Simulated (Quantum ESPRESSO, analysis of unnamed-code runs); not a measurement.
# Vibrations at Be_B in BN (F-43m) from displaced atoms (Quantum ESPRESSO)

Aim: the highest vibrational modes at Be_B in BN (F-43m), charge −1, from forces under small displacements. Model: a cell of 32 host atoms with 1 B taken out and 1 Be put in.

Program: Quantum ESPRESSO 7.5. Level of theory: Quantum ESPRESSO plane-wave DFT, PBE, GBRV 1.5 PBE potentials; relaxation and finite-displacement force constants of a defect supercell. Results are calculated unless marked as measured.

## (1) Starting point

The cell holds 32 atoms: 15 B, 1 Be and 16 N. Cell: a = 6.278 Å, b = 6.278 Å, c = 6.278 Å, α = 109.5°, β = 109.5°, γ = 109.5°. It derives from BN. Nearest the centre at fractional (0.250, 0.250, 0.500): Be6 at 0.02 Å, N26 at 1.56 Å, N17 at 1.56 Å, N22 at 1.57 Å, N23 at 1.58 Å, B7 at 2.53 Å, B13 at 2.55 Å, B15 at 2.55 Å. The cell carries charge −1.

The host's cell was relaxed beforehand at this level; the supercell's shortest repeat is 6.3 Å, and it is sampled at the zone centre.

## (2) Relaxation

Harmonic modes want a structure without forces; the start is slightly displaced and has no symmetry.

File pw.in:

```
&CONTROL
  calculation = 'relax'
  prefix = 'pwscf'
  outdir = './tmp'
  pseudo_dir = './pseudo'
  tprnfor = .true.
  disk_io = 'low'
  nstep = 90
  forc_conv_thr = 0.00047
  etot_conv_thr = 0.0001
/
&SYSTEM
  ibrav = 0
  nat = 32
  ntyp = 3
  ecutwfc = 45
  ecutrho = 360
  nbnd = 73
  occupations = 'smearing'
  smearing = 'fd'
  degauss = 0.00073499
  tot_charge = -1
  nosym = .true.
/
&ELECTRONS
  conv_thr = 3d-08
  electron_maxstep = 100
  mixing_beta = 0.5
/
&IONS
  ion_dynamics = 'bfgs'
/
ATOMIC_SPECIES
B     10.8100 b_pbe_v1.4.uspp.F.UPF
Be     9.0122 be_pbe_v1.4.uspp.F.UPF
N     14.0070 n_pbe_v1.2.uspp.F.UPF
CELL_PARAMETERS angstrom
  -3.6243788911    3.6243788911   -3.6243788911
   3.6243788911    3.6243788911    3.6243788911
   3.6243788911   -3.6243788911   -3.6243788911
ATOMIC_POSITIONS crystal
B      0.0011854791    0.0006207457    0.0005698245
B      0.0011111747    0.2472162210    0.7502091146
B      0.0037918671    0.5028977907    0.5011429892
B      0.0002751265    0.7497296788    0.2479775254
B      0.2481350952   -0.0017073004    0.7502786672
Be     0.2481653433    0.2486571947    0.5023857583
B      0.2511426730    0.4933972953    0.2498769009
B      0.2468159148    0.7468907688   -0.0010478116
B      0.5048211614   -0.0000624518    0.5055323496
B      0.4996651635    0.2487849080    0.2486507994
B      0.5010362447    0.4958450349   -0.0011414715
B      0.5038663865    0.7505215957    0.7499973046
B      0.7530377418    0.0017627879    0.2511403583
B      0.7500966008    0.2499974386   -0.0003631320
B      0.7473457179    0.4976225259    0.7446531268
B      0.7515313562    0.7485768003    0.4965514808
N      0.0025621428    0.0028120946    0.2470952331
N     -0.0010391574    0.2476724853   -0.0036750679
N      0.0015508056    0.5010225093    0.7497469950
N      0.0043749251    0.7543575125    0.5027789102
N      0.2487779093   -0.0005383729    0.0001569997
N      0.2492072318    0.2463445541    0.7479493068
N      0.2551086335    0.5042296610    0.5045986328
N      0.2554616045    0.7496942808    0.2524785849
N      0.4971975159   -0.0011597645    0.7464403870
N      0.5000855922    0.2507494880    0.5021892988
N      0.5040383906    0.5026349356    0.2503679862
N      0.5009795323    0.7501012077   -0.0003784992
N      0.7477184801   -0.0027136057    0.4996155974
N      0.7510616425    0.2514951801    0.2477306393
N      0.7520863932    0.5013331334    0.0006533380
N      0.7487816218    0.7521660128    0.7509699814
K_POINTS gamma
```

Run with:

```console
$ OMP_NUM_THREADS=1 mpirun -n 4 pw.x -in pw.in > pw.out
```

What it wrote:

```text
[shortened: banners, details of potentials and solvers, and blank lines are left out]
     gamma-point specific algorithms are used
     bravais-lattice index     =            0
     lattice parameter (alat)  =      11.8630  a.u.
     unit-cell volume          =    1285.1605 (a.u.)^3
     number of atoms/cell      =           32
     number of atomic types    =            3
     number of electrons       =       130.00
     number of Kohn-Sham states=           73
     kinetic-energy cutoff     =      45.0000  Ry
     charge density cutoff     =     360.0000  Ry
     scf convergence threshold =      3.0E-08
     mixing beta               =       0.5000
     number of iterations used =            8  plain     mixing
     energy convergence thresh.=      1.0E-04
     force convergence thresh. =      4.7E-04
     Exchange-correlation= SLA  PW   PBE  PBE
                           (   1   4   3   4   0   0   0)
     nstep                     =           90
     crystal axes: (cart. coord. in units of alat)
               a(1) = (  -0.577350   0.577350  -0.577350 )
               a(2) = (   0.577350   0.577350   0.577350 )
               a(3) = (   0.577350  -0.577350  -0.577350 )
     PseudoPot. # 1 for B  read from file:
     b_pbe_v1.4.uspp.F.UPF
     Pseudo is Ultrasoft + core correction, Zval =  3.0
     PseudoPot. # 2 for Be read from file:
     be_pbe_v1.4.uspp.F.UPF
     Pseudo is Ultrasoft, Zval =  4.0
[...]
PseudoPot. # 3 for N  read from file:
     n_pbe_v1.2.uspp.F.UPF
     Pseudo is Ultrasoft + core correction, Zval =  5.0
     atomic species   valence    mass     pseudopotential
     B                 3.00    10.81000     B ( 1.00)
     Be                4.00     9.01220     Be( 1.00)
     N                 5.00    14.00700     N ( 1.00)
     No symmetry found
     site n.     atom                  positions (alat units)
         1        B      tau(   1) = (   0.0000029   0.0007138  -0.0006550  )
         2        B      tau(   2) = (   0.5752222  -0.2897615  -0.2910446  )
         3        B      tau(   3) = (   0.5774940   0.0032024  -0.0011761  )
         4        B      tau(   4) = (   0.5758677   0.2898456   0.2895279  )
[...]
number of k points=     1  Fermi-Dirac smearing, width (Ry)=  0.0007
                       cart. coord. in units 2pi/alat
        k(    1) = (   0.0000000   0.0000000   0.0000000), wk =   2.0000000
     Dense  grid:    74211 G-vectors     FFT dimensions: (  72,  72,  72)
     Smooth grid:    26331 G-vectors     FFT dimensions: (  54,  54,  54)
     starting charge     128.9955, renormalised to     130.0000
     Self-consistent Calculation
     iteration #  1     ecut=    45.00 Ry     beta= 0.50
     total energy              =    -447.14101551 Ry
     estimated scf accuracy    <       3.78479374 Ry
     iteration #  2     ecut=    45.00 Ry     beta= 0.50
     total energy              =    -447.93676844 Ry
     estimated scf accuracy    <       0.32310282 Ry
     iteration #  3     ecut=    45.00 Ry     beta= 0.50
     total energy              =    -447.93752282 Ry
     estimated scf accuracy    <       0.07278603 Ry
[...]
estimated scf accuracy    <       0.00007443 Ry
     iteration #  8     ecut=    45.00 Ry     beta= 0.50
     total energy              =    -447.94745332 Ry
     estimated scf accuracy    <       0.00001976 Ry
     iteration #  9     ecut=    45.00 Ry     beta= 0.50
     total energy              =    -447.94745128 Ry
     estimated scf accuracy    <       0.00000612 Ry
     iteration # 10     ecut=    45.00 Ry     beta= 0.50
     End of self-consistent calculation
          k = 0.0000 0.0000 0.0000 (  3266 PWs)   bands (ev):
   -84.3291  -9.0926  -5.7723  -5.7557  -5.7351  -5.6868  -5.6297  -5.5966
    -5.5383  -5.4964  -5.1622  -5.1413  -5.0575  -4.3231  -3.4435  -3.4110
    -3.3654   2.0960   2.1140   2.3180   3.2608   3.3291   3.3572   3.4085
     3.4521   3.4767   3.5211   3.5689   3.5849   3.6453   3.7179   4.0580
[...]
20.1144
     the Fermi energy is    13.6741 ev
!    total energy              =    -447.94745278 Ry
     estimated scf accuracy    <          9.7E-09 Ry
     smearing contrib. (-TS)   =       0.00000000 Ry
     internal energy E=F+TS    =    -447.94745278 Ry
     The total energy is F=E-TS. E is the sum of the following terms:
     one-electron contribution =      54.02926852 Ry
     hartree contribution      =      63.90015303 Ry
     xc contribution           =    -140.15550692 Ry
     ewald contribution        =    -425.72136742 Ry
     convergence has been achieved in  10 iterations
     Forces acting on atoms (cartesian axes, Ry/au):
     atom    1 type  1   force =     0.01072744   -0.02152471   -0.00411396
     atom    2 type  1   force =    -0.01422190    0.02549089   -0.00091496
     atom    3 type  1   force =    -0.01958307    0.01511222   -0.01701634
     atom    4 type  1   force =     0.01870100    0.03407464   -0.00118651
[...]
Total force =     0.337645     Total SCF correction =     0.000112
     BFGS Geometry Optimization
     Energy error            =      1.1E-01 Ry
     Gradient error          =      1.1E-01 Ry/Bohr
[...]
Self-consistent Calculation
[...]
k = 0.0000 0.0000 0.0000 (  3266 PWs)   bands (ev):
[...]
the Fermi energy is    13.5784 ev
!    total energy              =    -448.01423751 Ry
[...]
convergence has been achieved in   6 iterations
     Forces acting on atoms (cartesian axes, Ry/au):
[...]
Total force =     0.013628     Total SCF correction =     0.000113
[...]
number of scf cycles    =   4
     number of bfgs steps    =   3
     energy             old  =    -448.0121958406 Ry
     energy             new  =    -448.0142375139 Ry
     CASE: energy            _new < energy            _old
     new trust radius        =       0.0063682848 bohr
[...]
ATOMIC_POSITIONS (crystal)
[...]
Self-consistent Calculation
[...]
k = 0.0000 0.0000 0.0000 (  3266 PWs)   bands (ev):
[...]
the Fermi energy is    13.5744 ev
!    total energy              =    -448.01439265 Ry
[...]
convergence has been achieved in   6 iterations
     Forces acting on atoms (cartesian axes, Ry/au):
[...]
Total force =     0.006511     Total SCF correction =     0.000020
[...]
number of scf cycles    =   5
     number of bfgs steps    =   4
     energy             old  =    -448.0142375139 Ry
     energy             new  =    -448.0143926474 Ry
     CASE: energy            _new < energy            _old
     new trust radius        =       0.0035179666 bohr
[...]
ATOMIC_POSITIONS (crystal)
[...]
Self-consistent Calculation
[...]
k = 0.0000 0.0000 0.0000 (  3266 PWs)   bands (ev):
[...]
the Fermi energy is    13.5735 ev
!    total energy              =    -448.01443972 Ry
[...]
convergence has been achieved in   6 iterations
     Forces acting on atoms (cartesian axes, Ry/au):
[...]
Total force =     0.003833     Total SCF correction =     0.000009
[...]
number of scf cycles    =   6
     number of bfgs steps    =   5
     energy             old  =    -448.0143926474 Ry
     energy             new  =    -448.0144397222 Ry
     CASE: energy            _new < energy            _old
     new trust radius        =       0.0022599614 bohr
[...]
ATOMIC_POSITIONS (crystal)
[...]
Self-consistent Calculation
[...]
k = 0.0000 0.0000 0.0000 (  3266 PWs)   bands (ev):
[...]
the Fermi energy is    13.5744 ev
!    total energy              =    -448.01445799 Ry
[...]
convergence has been achieved in   5 iterations
     Forces acting on atoms (cartesian axes, Ry/au):
[...]
Total force =     0.002351     Total SCF correction =     0.000016
[...]
number of scf cycles    =   7
     number of bfgs steps    =   6
     energy             old  =    -448.0144397222 Ry
     energy             new  =    -448.0144579922 Ry
     CASE: energy            _new < energy            _old
     new trust radius        =       0.0014830766 bohr
[...]
ATOMIC_POSITIONS (crystal)
[...]
Self-consistent Calculation
     iteration #  1     ecut=    45.00 Ry     beta= 0.50
     total energy              =    -448.01446348 Ry
     estimated scf accuracy    <       0.00000146 Ry
     iteration #  2     ecut=    45.00 Ry     beta= 0.50
     total energy              =    -448.01446361 Ry
     estimated scf accuracy    <       0.00000018 Ry
     iteration #  3     ecut=    45.00 Ry     beta= 0.50
     total energy              =    -448.01446363 Ry
     estimated scf accuracy    <       0.00000002 Ry
     iteration #  4     ecut=    45.00 Ry     beta= 0.50
     total energy              =    -448.01446363 Ry
     estimated scf accuracy    <          2.0E-09 Ry
     iteration #  5     ecut=    45.00 Ry     beta= 0.50
     End of self-consistent calculation
          k = 0.0000 0.0000 0.0000 (  3266 PWs)   bands (ev):
   -85.4070  -9.0908  -5.6471  -5.6459  -5.5552  -5.5550  -5.5545  -5.5543
    -5.5538  -5.5535  -5.3333  -5.3327  -5.3320  -4.3844  -3.4890  -3.4889
    -3.4887   2.1041   2.1041   2.4204   3.3474   3.3476   3.3481   3.3808
     3.3817   3.5732   3.5734   3.5737   3.6694   3.6697   3.6698   3.8423
[...]
20.0803
     the Fermi energy is    13.5748 ev
!    total energy              =    -448.01446363 Ry
     estimated scf accuracy    <          1.4E-10 Ry
     smearing contrib. (-TS)   =       0.00000000 Ry
     internal energy E=F+TS    =    -448.01446363 Ry
     The total energy is F=E-TS. E is the sum of the following terms:
     one-electron contribution =      54.85627829 Ry
     hartree contribution      =      63.39816110 Ry
     xc contribution           =    -140.22394919 Ry
     ewald contribution        =    -426.04495383 Ry
     convergence has been achieved in   5 iterations
     Forces acting on atoms (cartesian axes, Ry/au):
     atom    1 type  1   force =    -0.00000669    0.00010260   -0.00000654
     atom    2 type  1   force =     0.00009572    0.00012489    0.00030030
     atom    3 type  1   force =    -0.00006487   -0.00029070    0.00004284
     atom    4 type  1   force =    -0.00001743    0.00000916   -0.00021375
[...]
Total force =     0.001034     Total SCF correction =     0.000010
     Energy error            =      5.6E-06 Ry
     Gradient error          =      3.0E-04 Ry/Bohr
     bfgs converged in   8 scf cycles and   7 bfgs steps
     (criteria: energy <  1.0E-04 Ry, force <  4.7E-04 Ry/Bohr)
     End of BFGS Geometry Optimization
     Final energy             =    -448.0144636313 Ry
Begin final coordinates
ATOMIC_POSITIONS (crystal)
B               -0.0021803516       -0.0033978347        0.0000711360
B                0.0042872769        0.2496907815        0.7529903519
B                0.0043182223        0.5028770200        0.4998571743
B               -0.0022025634        0.7499516697        0.2467001189
[...]
End final coordinates
   JOB DONE.
```

The job ended after 21 s (4 MPI ranks of Arm Neoverse V1, shared host; peak memory 0.38 GiB; 82 s of CPU time).

Relaxation path:

```csv
step,energy less that of the first step (eV)
0,0.0000
1,-0.7856
2,-0.8809
3,-0.9087
4,-0.9108
5,-0.9114
6,-0.9117
7,-0.9117
```

The atoms that moved most (Å):

```csv
atom,dx,dy,dz,length
N26,-0.067,0.059,-0.050,0.102
N17,-0.047,-0.078,0.036,0.098
N22,0.064,-0.040,-0.052,0.092
N23,0.033,0.037,0.067,0.084
B7,0.047,0.021,0.023,0.056
B9,-0.006,0.029,0.035,0.046
N24,0.010,0.004,0.037,0.038
B12,0.006,-0.014,0.032,0.035
```

The relaxed structure:

```
CELL_PARAMETERS angstrom
-3.62438 3.62438 -3.62438
3.62438 3.62438 3.62438
3.62438 -3.62438 -3.62438
ATOMIC_POSITIONS crystal
B 0.99782 0.99660 0.00007
B 0.00429 0.24969 0.75299
B 0.00432 0.50288 0.49986
B 0.99780 0.74995 0.24670
B 0.25094 0.00309 0.75297
Be 0.25092 0.24969 0.49989
B 0.25094 0.50283 0.25323
B 0.25093 0.74970 0.99983
B 0.50408 0.00307 0.49989
B 0.50403 0.24970 0.25320
B 0.49756 0.49634 0.99963
B 0.49761 0.74949 0.74648
B 0.75117 0.99660 0.24672
B 0.75093 0.24972 0.99984
B 0.75067 0.49636 0.74645
B 0.75096 0.74974 0.49985
N 0.98675 0.98554 0.23564
N 0.99988 0.24972 0.00180
N 0.00392 0.50077 0.75088
N 0.99990 0.75170 0.49986
N 0.25093 0.99865 0.00177
N 0.25092 0.24970 0.76407
N 0.25095 0.51391 0.49987
N 0.25092 0.75164 0.24878
N 0.50201 0.00274 0.75091
N 0.51512 0.24971 0.49986
N 0.50201 0.50079 0.25287
N 0.49794 0.74777 0.99789
N 0.75289 0.99865 0.49987
N 0.75286 0.24972 0.24876
N 0.74897 0.49671 0.99790
N 0.74901 0.74779 0.74682
```

From the first step to the last the energy fell by 0.912 eV, and the largest move was 0.10 Å (N26).

## (3) Displaced atoms

Forces at +u and −u give one row of force constants by a central difference; the threshold is tighter, since small differences of forces are read.

5 atoms, the light atom and those nearest to it (Be6, N17, N22, N23 and N26) are moved by ±0.015 Å along x, y and z, one at a time: 30 runs. The first:

File pw.in:

```
&CONTROL
  calculation = 'scf'
  prefix = 'pwscf'
  outdir = './tmp'
  pseudo_dir = './pseudo'
  tprnfor = .true.
  disk_io = 'low'
/
&SYSTEM
  ibrav = 0
  nat = 32
  ntyp = 3
  ecutwfc = 45
  ecutrho = 360
  nbnd = 73
  occupations = 'smearing'
  smearing = 'fd'
  degauss = 0.00073499
  tot_charge = -1
  nosym = .true.
/
&ELECTRONS
  conv_thr = 6d-10
  electron_maxstep = 100
  mixing_beta = 0.5
  startingpot = 'file'
  startingwfc = 'file'
/
ATOMIC_SPECIES
B     10.8100 b_pbe_v1.4.uspp.F.UPF
Be     9.0122 be_pbe_v1.4.uspp.F.UPF
N     14.0070 n_pbe_v1.2.uspp.F.UPF
CELL_PARAMETERS angstrom
  -3.6243788911    3.6243788911   -3.6243788911
   3.6243788911    3.6243788911    3.6243788911
   3.6243788911   -3.6243788911   -3.6243788911
ATOMIC_POSITIONS crystal
B     -0.0021803516   -0.0033978347    0.0000711360
B      0.0042872769    0.2496907815    0.7529903519
B      0.0043182223    0.5028770200    0.4998571743
[... 2 atom lines left out ...]
Be     0.2509159265    0.2517611065    0.5019574629
[... 10 atom lines left out ...]
N     -0.0132462993   -0.0144567219    0.2356426274
[... 4 atom lines left out ...]
N      0.2509215486    0.2497021323    0.7640723184
N      0.2509545007    0.5139056750    0.4998718415
[... 2 atom lines left out ...]
N      0.5151158024    0.2497070574    0.4998565164
[... 5 atom lines left out ...]
N      0.7490068073    0.7477917526    0.7468227077
K_POINTS gamma
```

What it wrote:

```text
[shortened: banners, details of potentials and solvers, and blank lines are left out]
[banner, memory and clock lines left out]
     gamma-point specific algorithms are used
     bravais-lattice index     =            0
     lattice parameter (alat)  =      11.8630  a.u.
     unit-cell volume          =    1285.1605 (a.u.)^3
     number of atoms/cell      =           32
     number of atomic types    =            3
     number of electrons       =       130.00
     number of Kohn-Sham states=           73
     kinetic-energy cutoff     =      45.0000  Ry
     charge density cutoff     =     360.0000  Ry
     scf convergence threshold =      6.0E-10
     mixing beta               =       0.5000
     number of iterations used =            8  plain     mixing
     Exchange-correlation= SLA  PW   PBE  PBE
                           (   1   4   3   4   0   0   0)
     crystal axes: (cart. coord. in units of alat)
               a(1) = (  -0.577350   0.577350  -0.577350 )
[...]
The initial density is read from file :
     ./tmp/pwscf.save/charge-density
     Self-consistent Calculation
     iteration #  1     ecut=    45.00 Ry     beta= 0.50
     total energy              =    -448.01468851 Ry
     estimated scf accuracy    <       0.01747510 Ry
     iteration #  2     ecut=    45.00 Ry     beta= 0.50
[...]
total energy              =    -448.01427348 Ry
     estimated scf accuracy    <          1.5E-09 Ry
     iteration # 11     ecut=    45.00 Ry     beta= 0.50
[...]
k = 0.0000 0.0000 0.0000 (  3266 PWs)   bands (ev):
   -85.4076  -9.0908  -5.6471  -5.6460  -5.5578  -5.5550  -5.5549  -5.5544
[...]
the Fermi energy is    13.5748 ev
!    total energy              =    -448.01427348 Ry
     estimated scf accuracy    <          1.7E-10 Ry
[...]
convergence has been achieved in  11 iterations
     Forces acting on atoms (cartesian axes, Ry/au):
     atom    1 type  1   force =     0.00077235   -0.00007475   -0.00078120
[...]
Total force =     0.015242     Total SCF correction =     0.000024
```

The job ended after 4.5 s (4 MPI ranks; peak memory 0.37 GiB).

Force on Be6 when it is itself moved (eV/Å):

```csv
move,Fx,Fy,Fz
−x,0.3417,0.0042,0.0019
+x,-0.3439,0.0043,0.0023
−y,-0.0011,0.3471,0.0021
+y,-0.0010,-0.3386,0.0021
−z,-0.0012,0.0042,0.3449
+z,-0.0009,0.0042,-0.3408
```

The 30 runs took 1.9 min together.

## (4) The modes

The force constants among the moved atoms are symmetrised, corrected on the diagonal by the sum over all atoms, weighted by the masses and diagonalised.

Frequencies (cm⁻¹): 618, 618, 618, 824, 824, 824, 860, 868, 868, 897, 897, 897, 957, 957, 957.

The highest, neighbours within 1.3 cm⁻¹ together:

```csv
mode (cm⁻¹),modes,mostly on,share
957,3,Be6,0.57
897,3,4 N atoms,0.99
868,2,4 N atoms,1.00
860,1,4 N atoms,1.00
824,3,4 N atoms,1.00
```

## (5) What came out

```json
{
  "atoms displaced": "5",
  "highest modes": "957 (3 modes), 897 (3 modes), 868 (2 modes), 860 cm⁻¹",
  "highest mode lies on": "Be6, share 0.57"
}
```

**Reading.** The highest mode lies at 957 cm⁻¹, with a share of 0.57 on Be6. In the relaxed cell the nearest neighbours of Be6 are N22 at 1.66 Å, N17 at 1.66 Å and N26 at 1.66 Å. The host's spectrum isn't part of this session; modes inside it are discrete here only because the other atoms are held. The runs told in this session's steps took 2.2 min of wall time together, on 4 MPI ranks. Limits: harmonic modes at zero temperature, one cell at the zone centre, and PBE's own bond lengths, which move frequencies by a few per cent; hydrogen in a bridge or a short hydrogen bond is strongly anharmonic, and modes on the outer displaced atoms depend on the cut.

[Logs are printed without paths, hosts, clocks, repeated set-up lines and the standing remarks that a program may print on its own settings, such as how far it seeks lower states.]

[Hosts, paths, dates, database ids (printed as entryN), source tags and the programs' standing remarks are cut or masked in the printed files.]
